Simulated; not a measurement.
# Simulated STM of 1T-MgI2, 2 layers, AB, part 3 of 3

What would an STM show on 1T-MgI2, 2 layers, AB at several biases?

Plane-wave DFT, r2SCAN-D4, built-in PAW (the session's first sound run).

So far. Step 2 (Relaxing the slab): The lattice constant a goes from 4.200 to 4.165 Å. Step 3 (Band densities for the images): Over the biases and setpoints the corrugation runs from 0.30 to 1.1 Å.

## 4. Varying the input

Level of this step: plane-wave DFT, r2SCAN-D4, built-in PAW; Tersoff-Hamann images.

A run with a changed input: it repeats the earlier run that gave the images with kpoints.mp_grid.grid from [18, 18, 1] to [4, 4, 1]; its output block differs too.

Contents of input.yaml:

```yaml
crystal:
  lattice:
    - [4.1648681032, 0.0, 0.0]
    - [-2.0824340516, 3.6068815808, 0.0]
    - [0.0, 0.0, 27.3249153564]
  atoms:
    - { symbol: I, position: [0.6666666667, 0.3333333333, 0.3110714119] }
    - { symbol: Mg, position: [0.0, 0.0, 0.3721015336] }
    - { symbol: I, position: [0.3333333333, 0.6666666667, 0.4331431869] }
    - { symbol: I, position: [0.0, 0.0, 0.5668568131] }
    - { symbol: Mg, position: [0.3333333333, 0.6666666667, 0.6278984664] }
    - { symbol: I, position: [0.6666666667, 0.3333333333, 0.6889285881] }
kpoints:
  mp_grid: { grid: [4, 4, 1] }
hamiltonian:
  xc: r2scan
  dispersion: d4
scf:
  occupations: { method: fermi_dirac, width: 0.05 }
  convergence: { dr2_threshold: 1.0e-09 }
  n_extra_bands: 13
efield:
  axis: 3
  dipole_correction: true
  ramp_position: 0.97
  ramp_width: 0.06
output:
  band_densities: [{ e_range: [-1.5, 0] }, { e_range: [0, 1.5] }]
  write_potential: true
  write_density: true
  volumetric_format: npy
```

Launch:

```bash
dft run input.yaml --threads 4 --pin off --max-ram 6144MiB --backend cpu --events-out ev --progress --plain --runs-dir out
```

Numbers of over 12 decimals in the logs are rounded to 6 here.

Output:

```text
[...]
Crystal: 6 atoms, lattice volume = 410.480 Å³
Basis set: ecut = 500 eV, 10449 PW (Γ), exchange–correlation on 128×128×800 points (64 copies of the dense FFT grid, shifted against one another)
Bands: 57, of which v1, the nominal top of the filled ones, is band 44 counted from 1 (43 counted from 0)
Symmetry: 6 space group operations
k-points: 4 of 16 (time reversal used)
[...]
SCF iter   1: F=—  HF=-33972.632119 eV  |F-HF|=—  |Δ(HF+E_count)|=         —  Δρ=3.00e-3  dr2=3.30e-2  dr2_τ=4.99e-3  ethr=1.77e-3  p=0.000 e·Å  D=4.24e-14 V/Å  ΔV_dip=-0.00 eV  dr2_dipole=1.04e-8  V_vac-E_F(+/−)=4.82/4.82 eV  ⟨swp⟩=15.2  Hψ=1291  notcnv=0  defer=2
[...]
SCF iter  11: F=-33972.700420 eV  HF=-33972.700420 eV  |F-HF|=2.18e-10  |Δ(HF+E_count)|=  7.28e-11  Δρ=1.19e-7  dr2=2.65e-10  dr2_τ=1.25e-12  ethr=1.00e-12  p=-0.000 e·Å  D=-7.91e-7 V/Å  ΔV_dip=0.00 eV  dr2_dipole=1.59e-11  V_vac-E_F(+/−)=4.67/4.67 eV  ⟨swp⟩=3.8  Hψ=585  notcnv=0
SCF 1 converged in 11 iterations: F = -33972.700420 eV  dr2 = 2.65e-10
[...]
SCF converged after 11 iterations
[...]
Free energy (F): -33972.700420 eV
[...]
Internal energy: -33972.700420 eV  (E = F + TS)
E sigma→0 (E₀):  -33972.700420 eV
Fermi energy:    0.948541 eV
Dipole field:    D = 0.000003 V/Å  (p = 0.000007 e·Å, saw-weighted, corrected)
Work function:   Φ+ = 4.6679 eV   Φ− = 4.6680 eV
[...]
--- Band table (eV) ---
  k-point 0: bands = [... 40 lower, -1.1534, -1.1534, -1.1055, -1.1055, 3.6495, 4.0940, 4.4586, 4.5446, ... 9 higher]
  k-point 1: bands = [... 40 lower, -1.7687, -1.4176, -1.3775, -1.2959, 3.9990, 4.1131, 5.0516, 5.3927, ... 9 higher]
  k-point 2: bands = [... 40 lower, -2.0036, -1.6458, -1.6359, -1.5369, 3.0036, 3.2851, 4.8790, 4.8835, ... 9 higher]
  k-point 3: bands = [... 40 lower, -2.2574, -2.0149, -1.7318, -1.5446, 3.9742, 4.1600, 5.2619, 6.0575, ... 9 higher]
--- Band densities, each state counted as filled ---
  window                                       electrons  max residual (eV)  cut levels
  e_range: [-1.5, 0]                            0.000000                  -           0
  e_range: [0, 1.5]                             0.000000                  -           0
```

The job ended after 11 s (4 threads of Arm Neoverse V2, shared host; peak memory 1.4 GiB; 37 s of CPU time).

| quantity | this run | earlier run | difference |
| --- | --- | --- | --- |
| ionisation energy, upper face (eV) | 6.722 | 6.728 | -0.0058 |
| electron affinity, upper face (eV) | 2.613 | 2.615 | -0.0024 |
| gap on the k-mesh (eV) | 4.109 | 4.113 | -0.0034 |

Nothing in the table moves by 0.01 in its unit. The run took 11 SCF cycles against 12.

The change did no harm here.

## 5. A changed input: efield.ramp_width = 0.15

Another changed input: it repeats the earlier run that gave the images with efield.ramp_width from 0.06 to 0.15; its output block differs too.

input.yaml: that of step 4 with these lines changed.

```diff
@@ -13,3 +13,3 @@
 kpoints:
-  mp_grid: { grid: [4, 4, 1] }
+  mp_grid: { grid: [18, 18, 1] }
 hamiltonian:
@@ -25,3 +25,3 @@
   ramp_position: 0.97
-  ramp_width: 0.06
+  ramp_width: 0.15
 output:
```

Output:

```text
[...]
Crystal: 6 atoms, lattice volume = 410.480 Å³
Basis set: ecut = 500 eV, 10449 PW (Γ), exchange–correlation on 128×128×800 points (64 copies of the dense FFT grid, shifted against one another)
Bands: 57, of which v1, the nominal top of the filled ones, is band 44 counted from 1 (43 counted from 0)
Symmetry: 6 space group operations
k-points: 37 of 324 (time reversal used)
[...]
SCF iter   1: F=—  HF=-33972.671261 eV  |F-HF|=—  |Δ(HF+E_count)|=         —  Δρ=3.00e-3  dr2=3.40e-2  dr2_τ=4.91e-3  ethr=1.77e-3  p=-0.006 e·Å  D=-2.50e-3 V/Å  ΔV_dip=0.07 eV  dr2_dipole=4.24e-5  V_vac-E_F(+/−)=4.82/4.75 eV  ⟨swp⟩=13.3  Hψ=11719  notcnv=0  defer=52
[...]
SCF iter  12: F=-33972.738734 eV  HF=-33972.738734 eV  |F-HF|=3.64e-11  |Δ(HF+E_count)|=  1.46e-10  Δρ=1.17e-8  dr2=3.03e-12  dr2_τ=9.58e-15  ethr=1.00e-12  p=-0.000 e·Å  D=-9.31e-7 V/Å  ΔV_dip=0.00 eV  dr2_dipole=5.25e-13  V_vac-E_F(+/−)=4.64/4.64 eV  ⟨swp⟩=4.4  Hψ=5179  notcnv=0
SCF 1 converged in 12 iterations: F = -33972.738734 eV  dr2 = 3.03e-12
[...]
SCF converged after 12 iterations
[...]
Free energy (F): -33972.738734 eV
[...]
Internal energy: -33972.738734 eV  (E = F + TS)
E sigma→0 (E₀):  -33972.738734 eV
Fermi energy:    0.979313 eV
Dipole field:    D = -0.000002 V/Å  (p = -0.000004 e·Å, saw-weighted, corrected)
Work function:   Φ+ = 4.6377 eV   Φ− = 4.6376 eV
[...]
--- Band table (eV; the first three rows and the last of 37) ---
  k-point 0: bands = [... 40 lower, -1.1587, -1.1587, -1.1108, -1.1108, 3.6461, 4.0904, 4.4546, 4.5406, ... 9 higher]
  k-point 1: bands = [... 40 lower, -1.2425, -1.2091, -1.1663, -1.1156, 3.7717, 4.1897, 4.5913, 4.6787, ... 9 higher]
  k-point 2: bands = [... 40 lower, -1.5005, -1.3198, -1.1972, -1.1389, 4.0676, 4.3914, 4.9021, 5.0146, ... 9 higher]
  k-point 36: bands = [... 40 lower, -1.9486, -1.8834, -1.8834, -1.8414, 3.9839, 3.9839, 5.4496, 6.0099, ... 9 higher]
--- Band densities, each state counted as filled ---
  window                                       electrons  max residual (eV)  cut levels
  e_range: [-1.5, 0]                            0.000000                  -           0
  e_range: [0, 1.5]                             0.000000                  -           0
```

Elapsed: 78 s, on 4 threads; peak memory 2.2 GiB.

Numbers from this step:

| Item | Value |
| --- | --- |
| dipole along the normal | -3.65e-6 e·Å |

| quantity | this run | earlier run | difference |
| --- | --- | --- | --- |
| ionisation energy, upper face (eV) | 6.728 | 6.728 | 2.7e-5 |
| electron affinity, upper face (eV) | 2.615 | 2.615 | 2.8e-5 |
| gap on the k-mesh (eV) | 4.113 | 4.113 | -2.9e-7 |

Nothing in the table moves by 0.01 in its unit.

## 6. Summary of results

```json
{"ionisation energy, upper face": "6.73 eV", "filled states, sample bias -2.5 V, setpoint the mean density at 3 Å": "corrugation 0.83 Å, highest over I", "filled states, sample bias -2.5 V, setpoint the mean density at 4.5 Å": "corrugation 0.30 Å, highest over I", "empty states, sample bias +2.5 V, setpoint the mean density at 3 Å": "corrugation 1.1 Å, highest 2.4 Å off the nearest upper atom (I)", "empty states, sample bias +2.5 V, setpoint the mean density at 4.5 Å": "corrugation 0.98 Å, highest 2.4 Å off the nearest upper atom (I)"}
```

What this shows: The bright spots lie over I in the filled states and over a site between the upper atoms in the empty states, with corrugations from 0.30 to 1.1 Å. Between 3 and 5 Å the density falls as exp(−2κz) with κ from 1.12 to 1.43 Å⁻¹, so the current drops by a factor of 9.4 to 17 per ångström. Biases count from the Fermi level of the run, which lies in the gap, so windows that don't reach a band edge give no image. The Tersoff-Hamann model takes an s-wave tip and leaves out forces between tip and sample. Spin-orbit coupling is left out, which matters for the bands of elements this heavy.

[Logs are printed without paths, hosts, clocks, repeated set-up lines and the standing remarks that a program may print on its own settings, such as how far it seeks lower states.]

[Hosts, paths, dates, database ids (printed as entryN), source tags and the programs' standing remarks are cut or masked in the printed files.]
